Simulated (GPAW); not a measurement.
## Te2W (2H monolayer): G0W0 on several meshes in GPAW

Aim: the GW shift of Te2W (2H monolayer) against the k mesh.

Main program and level: GPAW 26.7.0; PBE and many-body steps on it, plane waves.

**1. Starting point**

The cell holds 3 atoms: 1 W and 2 Te. Cell: a = 3.549 Å, b = 3.549 Å, c = 14.900 Å, α = 90.0°, β = 90.0°, γ = 120.0°. Vacuum lies along c.

Coordinates:

```cif
data_structure
_symmetry_space_group_name_H-M 'P 1'
_symmetry_Int_Tables_number 1
_cell_length_a 3.5489
_cell_length_b 3.5489
_cell_length_c 14.9000
_cell_angle_alpha 90.000
_cell_angle_beta 90.000
_cell_angle_gamma 120.000
_cell_volume 162.52
loop_
_atom_site_label
_atom_site_type_symbol
_atom_site_fract_x
_atom_site_fract_y
_atom_site_fract_z
_atom_site_occupancy
W1 W 0.33333 0.66667 0.50000 1
Te2 Te 0.66667 0.33333 0.62169 1
Te3 Te 0.66667 0.33333 0.37831 1
```

The structure was relaxed with PBE. The runs that relaxed it are not among those shown. Spin-orbit coupling is left out unless a step names it.

**2. Empty states on the mesh, 9×9×1 mesh, 274 bands**

This step: GPAW 26.7.0; DFT, PBE, plane waves, PAW.

The sums over transitions need many empty states on a uniform mesh; this step solves for them.

File run.py:

```python
import json
import numpy as np
from gpaw.mpi import world
from gpaw import GPAW

calc = GPAW('gs.gpw').fixed_density(kpts={'size': (9, 9, 1), 'gamma': True},
    parallel={'domain': 1, 'band': 1},
    txt='nscf.txt')
calc.diagonalize_full_hamiltonian(nbands=274)
calc.write('full.gpw', mode='all')
res = {}
kpts = calc.get_ibz_k_points()
res['kpts'] = kpts
res['eigenvalues'] = [calc.get_eigenvalues(kpt=k) for k in range(len(kpts))]
res['n_electrons'] = calc.get_number_of_electrons()

if world.rank == 0:
    with open('result.json', 'w') as f:
        json.dump(res, f, default=lambda x: x.tolist())
```

Command:

```
> mpirun -n 8 gpaw python run.py
```

Numbers of over 12 decimals in the logs are rounded to 6 here.

What it wrote:

```text
Diagonalizing LCAO Hamiltonian
Converting LCAO to pw mode
convergence criteria:
- Maximum integral of absolute [eigenst]ate change: 4e-08 eV^2 / valence electron
maximum number of iterations: 100

SCF iterations
|iter     |     time |      energy | eigst |  dens |
|iter:   1|  |             | +0.23 |       |
|iter:   2|  |             | -1.06 |       |
|iter:   3|  |             | -2.08 |       |
[...]
|iter:  11|  |             | -6.88 |       |
|iter:  12|  |             | -7.39 |       |
|iter:  13|  |             | -7.74c|       |
SCF steps: 13
  __  _  _
 | _ |_)|_||  |
 |__||  | ||/\| - 26.7.0

Input parameters:
  mode=PW(ecut=450.000000),
  convergence={'density': 1e-06, 'bands': -3},
  gpts=array([18, 18, 75]),
  kpts=MonkhorstPack(size=(9, 9, 1), gamma=True),
  maxiter=100,
  nbands=20,
  occupations=Occupations(name='fermi-dirac', width=0.001, fixmagmom=False),
  parallel={'domain': 1, 'band': 1},
  xc=XC(name='PBE')
Matrix size: 3507x3507
# Writing to full.gpw (mode='all')
  [... matrices ...]

timing:  # [seconds]
  Total: 75.720  # ━━━━━━━━━━━━━━━━━━━━━━━━━━━━━━━━━━━━━━━━━━━━━━━━━━━━━━━━━━
```

It took 85 s on 8 MPI ranks of Intel Xeon Platinum 8375C at 2.90GHz (Ice Lake), shared host; peak memory 7.9 GiB; 10 min of CPU time.

Numbers from this step:

| Property | Result |
| --- | --- |
| gap | 1.081 eV |
| k of the valence top | 0.3333, 0.3333, 0 |
| k of the conduction bottom | 0.3333, 0.3333, 0 |
| least direct gap | 1.081 eV |
| k points computed | 12 |
| lowest point of the top converged band, above the valence top | 74.0122 eV |

On this mesh the gap is 1.081 eV.

**3. 9×9×1**

G0W0 replaces the xc potential by the self-energy, built once from these orbitals. Only a window of levels is corrected, while the sums run over the empty bands that the input names.

This step: G0W0 on PBE, plane waves, PAW.

File run.py:

```python
import json
import numpy as np
from gpaw.mpi import world
from gpaw.response.g0w0 import G0W0

gw = G0W0('full.gpw',
    filename='gw',
    kpts=[0, 6],
    bands=(11, 15),
    ecut=48,
    nbands=122,
    truncation='2D',
    integrate_gamma='sphere',
    q0_correction=True,
    frequencies={'type': 'nonlinear', 'domega0': 0.15, 'omega2': 15.0},
    eta=0.1,
    nblocksmax=True)
gw.calculate()
res = {mode: {k: v for k, v in r.items() if k != 'sigma_eskwn'}
       for mode, r in gw.all_results.items()}

if world.rank == 0:
    with open('result.json', 'w') as f:
        json.dump(res, f, default=lambda x: x.tolist())
```

Command:

```
> mpirun -n 8 gpaw python run.py
```

What it wrote:

```text
Using integrator: PointIntegrator
NonLinearFrequencyDescriptor(from 0.000 to 118.739 eV, 186 points)
Nonperiodic BCs:  [False False  True]
Using integrator: PointIntegrator
NonLinearFrequencyDescriptor(from 0.000 to 118.739 eV, 186 points)
Nonperiodic BCs:  [False False  True]
Applying analytical 2D correction to W:
    Evaluating Gamma point contribution to W on a 17x17x1 grid
  ___  _ _ _
 |   || | | |
 | | || | | |
 |__ ||_____|
 |___|

BZ k-points: Symmetries present (total): 12

  [... matrices ...]
81 k-points: 9 x 9 x 1 Monkhorst-Pack grid
12 k-points in the irreducible part of the Brillouin zone
       k-points in crystal coordinates                weights
   0:     0.00000000    0.00000000    0.00000000          1/81
   1:     0.11111111    0.00000000    0.00000000          6/81
   2:     0.22222222   -0.11111111    0.00000000          6/81
   3:     0.22222222    0.00000000    0.00000000          6/81
   4:     0.33333333   -0.11111111    0.00000000         12/81
   5:     0.33333333    0.00000000    0.00000000          6/81
   6:     0.33333333    0.33333333    0.00000000          2/81
   7:     0.44444444   -0.22222222    0.00000000          6/81
   8:     0.44444444   -0.11111111    0.00000000         12/81
   9:     0.44444444    0.00000000    0.00000000          6/81
          ...
  11:     0.44444444    0.44444444    0.00000000          6/81

Distributing spins, k-points and bands (1 x 2 x 4) over 1 process
Number of blocks: 8

Quasi particle states:
k-points (IBZ indices): [0, 6]
Band range: (11, 15)
  [... matrices ...]
Computational parameters:
Plane wave cut-off: 48 eV
Number of bands: 122
Coulomb cutoff: 2D
Broadening: 0.1 eV

fxc modes: GW
Kernel: RPA
Using full-frequency real axis integration
Summing all q:

Calculating screened Coulomb potential
2D Coulomb truncation
NonLinearFrequencyDescriptor(from 0.000 to 118.739 eV, 186 points)
Removing empty qpoint cache files...

Calculating chi0 body with:
    Ground state adapter containing:
    Number of spins: 1
    Number of kpoints: 81
    Number of irreducible kpoints: 12
    Number of completely occupied states: 13
    Number of partially occupied states: 13
    Occupied states memory: 4.820251 M / cpu

    Linear response parametrization:
    q_c: [0.0, 0.0, 0.0]
    Number of frequency points: 186
    Planewave cutoff: 48.0
    Number of bands: 122
    Number of planewaves: 101
    Broadening (eta): 0.1
    comm.size: 8
    kncomm.size: 1
    blockcomm.size: 8

    Memory estimate of potentially large arrays:
        chi0_wGG: 3.618977 M / cpu
Integrating chi0 body.

Symmetries of q_c:
    Direct symmetries (Uq -> q): 12
    Indirect symmetries (TUq -> q): 12
In total 24 allowed symmetries.

  [... matrices ...]
12 groups of equivalent kpoints. 85.185185% reduction.

Integral kind: spectral function
Integrating chi0 head and wings.

Symmetries of q_c:
    Direct symmetries (Uq -> q): 12
    Indirect symmetries (TUq -> q): 12
In total 24 allowed symmetries.

  [... matrices ...]
12 groups of equivalent kpoints. 85.185185% reduction.

Integral kind: spectral function wings

Calculating chi0 body with:
    Ground state adapter containing:
    Number of spins: 1
    Number of kpoints: 81
    Number of irreducible kpoints: 12
    Number of completely occupied states: 13
    Number of partially occupied states: 13
[... the further q-points ...]

Results:
f:      Occupation numbers
eps:     KS-eigenvalues [eV]
vxc:     KS vxc [eV]
exx:     Exact exchange [eV]
sigma:   Self-energies [eV]
dsigma:  Self-energy derivatives
Z:       Renormalization factors
qp:      QP-energies [eV]

k-point 0 (0): (0.000, 0.000, 0.000)                GW
band       f     eps     vxc     exx   sigma  dsigma       Z      qp
                                                                   GW
  11   1.000   0.444 -18.248 -19.351   1.366  -0.376   0.727   0.635
  12   1.000   0.823 -16.433 -17.404   1.053  -0.389   0.720   0.882
  13   0.000   4.412 -16.707 -12.535  -2.940  -0.389   0.720   5.299
  14   0.000   4.412 -16.707 -12.535  -2.940  -0.389   0.720   5.299

k-point 1 (6): (0.333, 0.333, 0.000)                GW
band       f     eps     vxc     exx   sigma  dsigma       Z      qp
                                                                   GW
  11   1.000  -0.532 -15.810 -18.080   2.143  -0.417   0.706  -0.621
  12   1.000   1.347 -17.236 -17.450   0.462  -0.386   0.721   1.526
  13   0.000   2.427 -18.759 -14.925  -2.603  -0.395   0.717   3.310
  14   0.000   3.428 -16.398 -12.295  -2.992  -0.365   0.733   4.242
```

The job ended after 2.5 min (8 MPI ranks; peak memory 3.2 GiB; 20 min of CPU time).

Numbers from this step:

| Item | Value |
| --- | --- |
| G0W0 gap on the points computed | 1.784 eV |
| least direct G0W0 gap on the computed points | 1.784 eV |
| Z at the valence top | 0.7214 |
| Z at the conduction bottom | 0.7167 |
| starting gap on the mesh | 1.081 eV |
| k of the valence top | 0.3333, 0.3333, 0 |
| k of the conduction bottom | 0.3333, 0.3333, 0 |

The gap on the mesh goes from 1.08 eV to 1.78 eV, a correction of +0.70 eV.

**4. Empty states on the mesh, 6×6×1 mesh, 132 bands**

This step: DFT, PBE, plane waves, PAW.

File run.py:

```python
import json
import numpy as np
from gpaw.mpi import world
from gpaw import GPAW

calc = GPAW('gs.gpw').fixed_density(kpts={'size': (6, 6, 1), 'gamma': True},
    nbands=154,
    convergence={'bands': 132},
    txt='nscf.txt')
calc.write('full.gpw', mode='all')
res = {}
kpts = calc.get_ibz_k_points()
res['kpts'] = kpts
res['eigenvalues'] = [calc.get_eigenvalues(kpt=k) for k in range(len(kpts))]
res['n_electrons'] = calc.get_number_of_electrons()

if world.rank == 0:
    with open('result.json', 'w') as f:
        json.dump(res, f, default=lambda x: x.tolist())
```

Command:

```
> mpirun -n 8 gpaw python run.py
```

What it wrote:

```text
Diagonalizing LCAO Hamiltonian
Converting LCAO to pw mode
convergence criteria:
- Maximum integral of absolute [eigenst]ate change: 4e-08 eV^2 / valence electron
maximum number of iterations: 100

SCF iterations
|iter     |     time |      energy | eigst |  dens |
|iter:   1|  |             | +4.07 |       |
|iter:   2|  |             | +2.84 |       |
|iter:   3|  |             | +1.75 |       |
[...]
|iter:  13|  |             | -6.67 |       |
|iter:  14|  |             | -7.23 |       |
|iter:  15|  |             | -7.60c|       |
SCF steps: 15
  __  _  _
 | _ |_)|_||  |
 |__||  | ||/\| - 26.7.0

Input parameters:
  mode=PW(ecut=450.000000),
  convergence={'bands': 132},
  gpts=array([18, 18, 75]),
  kpts=MonkhorstPack(size=(6, 6, 1), gamma=True),
  maxiter=100,
  nbands=154,
  occupations=Occupations(name='fermi-dirac', width=0.001, fixmagmom=False),
  parallel={},
  xc=XC(name='PBE')
# Writing to full.gpw (mode='all')
  [... matrices ...]

timing:  # [seconds]
  Total: 0.288  # ━━━━━━━━━━━━━━━━━━━━━━━━━━━━━━━━━━━━━━━━━━━━━━━━━━━━━━━━━━━
```

The job ended after 41 s (8 MPI ranks; peak memory 1.5 GiB).

This step gave:

| Quantity | Value |
| --- | --- |
| gap | 1.081 eV |
| k of the valence top | 0.3333, 0.3333, 0 |
| k of the conduction bottom | 0.3333, 0.3333, 0 |
| least direct gap | 1.081 eV |
| k points computed | 7 |
| lowest point of the top converged band, above the valence top | 43.30 eV |

On this mesh the gap is 1.081 eV.

**5. 6×6×1**

This step: G0W0 on PBE, plane waves, PAW.

File run.py:

```python
import json
import numpy as np
from gpaw.mpi import world
from gpaw.response.g0w0 import G0W0

gw = G0W0('full.gpw',
    filename='gw',
    kpts=[0, 4],
    bands=(11, 15),
    ecut=48,
    nbands=122,
    truncation='2D',
    integrate_gamma='sphere',
    q0_correction=True,
    frequencies={'type': 'nonlinear', 'domega0': 0.15, 'omega2': 15.0},
    eta=0.1,
    nblocksmax=True)
gw.calculate()
res = {mode: {k: v for k, v in r.items() if k != 'sigma_eskwn'}
       for mode, r in gw.all_results.items()}

if world.rank == 0:
    with open('result.json', 'w') as f:
        json.dump(res, f, default=lambda x: x.tolist())
```

Command:

```
> mpirun -n 8 gpaw python run.py
```

What it wrote:

```text
Using integrator: PointIntegrator
NonLinearFrequencyDescriptor(from 0.000 to 118.739 eV, 186 points)
Nonperiodic BCs:  [False False  True]
Using integrator: PointIntegrator
NonLinearFrequencyDescriptor(from 0.000 to 118.739 eV, 186 points)
Nonperiodic BCs:  [False False  True]
Applying analytical 2D correction to W:
    Evaluating Gamma point contribution to W on a 27x27x1 grid
  ___  _ _ _
 |   || | | |
 | | || | | |
 |__ ||_____|
 |___|

BZ k-points: Symmetries present (total): 12

  [... matrices ...]
36 k-points: 6 x 6 x 1 Monkhorst-Pack grid + [1/12,1/12,0.000000]
7 k-points in the irreducible part of the Brillouin zone
       k-points in crystal coordinates                weights
   0:     0.00000000    0.00000000    0.00000000          1/36
   1:     0.16666667    0.00000000    0.00000000          6/36
   2:     0.33333333   -0.16666667    0.00000000          6/36
   3:     0.33333333    0.00000000    0.00000000          6/36
   4:     0.33333333    0.33333333    0.00000000          2/36
   5:     0.50000000    0.33333333    0.00000000         12/36
   6:     0.50000000    0.50000000    0.00000000          3/36

Distributing spins, k-points and bands (1 x 2 x 4) over 1 process
Number of blocks: 8

Quasi particle states:
k-points (IBZ indices): [0, 4]
Band range: (11, 15)
  [... matrices ...]
Computational parameters:
Plane wave cut-off: 48 eV
Number of bands: 122
Coulomb cutoff: 2D
Broadening: 0.1 eV

fxc modes: GW
Kernel: RPA
Using full-frequency real axis integration
Summing all q:

Calculating screened Coulomb potential
2D Coulomb truncation
NonLinearFrequencyDescriptor(from 0.000 to 118.739 eV, 186 points)
Removing empty qpoint cache files...

Calculating chi0 body with:
    Ground state adapter containing:
    Number of spins: 1
    Number of kpoints: 36
[...]
q_c: [1.3877787807814457e-17, 1.3877787807814457e-17, 0.0]
    Number of frequency points: 186
    Planewave cutoff: 48.0
    Number of bands: 122
    Number of planewaves: 101
    Broadening (eta): 0.1
    comm.size: 8
    kncomm.size: 1
    blockcomm.size: 8

    Memory estimate of potentially large arrays:
        chi0_wGG: 3.618977 M / cpu
Integrating chi0 body.

Symmetries of q_c:
    Direct symmetries (Uq -> q): 12
    Indirect symmetries (TUq -> q): 12
In total 24 allowed symmetries.

  [... matrices ...]
7 groups of equivalent kpoints. 80.555556% reduction.

Integral kind: spectral function
Integrating chi0 head and wings.

Symmetries of q_c:
    Direct symmetries (Uq -> q): 12
    Indirect symmetries (TUq -> q): 12
In total 24 allowed symmetries.

  [... matrices ...]
7 groups of equivalent kpoints. 80.555556% reduction.

Integral kind: spectral function wings

Calculating chi0 body with:
    Ground state adapter containing:
    Number of spins: 1
    Number of kpoints: 36
    Number of irreducible kpoints: 7
    Number of completely occupied states: 13
    Number of partially occupied states: 13
[... the further q-points ...]

Results:
f:      Occupation numbers
eps:     KS-eigenvalues [eV]
vxc:     KS vxc [eV]
exx:     Exact exchange [eV]
sigma:   Self-energies [eV]
dsigma:  Self-energy derivatives
Z:       Renormalization factors
qp:      QP-energies [eV]

k-point 0 (0): (0.000, 0.000, 0.000)                GW
band       f     eps     vxc     exx   sigma  dsigma       Z      qp
                                                                   GW
  11   1.000   0.444 -18.248 -19.336   1.354  -0.391   0.719   0.635
  12   1.000   0.823 -16.433 -17.399   1.037  -0.396   0.716   0.874
  13   0.000   4.412 -16.707 -12.545  -2.934  -0.406   0.711   5.285
[...]
k-point 1 (4): (0.333, 0.333, 0.000)                GW
band       f     eps     vxc     exx   sigma  dsigma       Z      qp
                                                                   GW
[...]
13   0.000   2.427 -18.759 -14.841  -2.703  -0.416   0.706   3.285
  14   0.000   3.428 -16.398 -12.297  -2.991  -0.379   0.725   4.233
```

Run time: 68 s. Hardware: 8 MPI ranks; peak memory 2.6 GiB.

Numbers from this step:

```yaml
g0w0_gap_on_the_points_computed: 1.763 eV
least_direct_g0w0_gap_on_the_computed_points: 1.763 eV
z_at_the_valence_top: 0.7143
z_at_the_conduction_bottom: 0.7060
starting_gap_on_the_mesh: 1.081 eV
k_of_the_valence_top: 0.3333, 0.3333, 0
k_of_the_conduction_bottom: 0.3333, 0.3333, 0
```

Against G0W0 in GPAW (9×9×1 mesh, 122 bands, screening to 48 eV, full frequency, Hilbert transform), the gap moves by −0.021 eV.

**6. Side by side**

Times are wall times on 8 MPI ranks of Intel Xeon Platinum 8375C at 2.90GHz (Ice Lake), shared host, good to a factor of about two.

| run | mesh | bands | screening cutoff (eV) | DFT gap (eV) | gap on the mesh (eV) | direct (eV) | time |
| --- | --- | --- | --- | --- | --- | --- | --- |
| 9×9×1 | 9×9×1 | 122 | 48 | 1.081 | 1.784 | 1.784 | 2.5 min |
| 6×6×1 | 6×6×1 | 122 | 48 | 1.081 | 1.763 | 1.763 | 68 s |

**7. Outcome**

```yaml
9x9x1: 1.784 eV
6x6x1: 1.763 eV
known_limits: not at the basis limit; no spin-orbit coupling
```

What this shows: 6×6×1: −0.021 eV against 9×9×1. Bands and cutoff are finite, so the gap is not at the basis limit. The miss can reach some tenths of an eV and take either sign; the mesh is an error of its own. These stock PAW sets were not made for GW; the filled d or f shell of Te and W lies in the frozen core, which bears on start and correction. In the G0W0 runs levels were corrected at 2 k points alone, so a gap called «on the mesh» is the least over those, and an edge elsewhere would be missed. The many-body steps are scalar-relativistic: spin-orbit coupling is not in them.

[Paths, hosts, dates, memory and timing lines, banners, echoed tables and standing remarks are left out of the program output.]

[Logs are printed without paths, hosts, clocks, repeated set-up lines and the standing remarks that a program may print on its own settings, such as how far it seeks lower states.]

[Runs of the session that timed out or met a known fault of the program may be left out.]

[Hosts, paths, dates, database ids (printed as entryN), source tags and the programs' standing remarks are cut or masked in the printed files.]
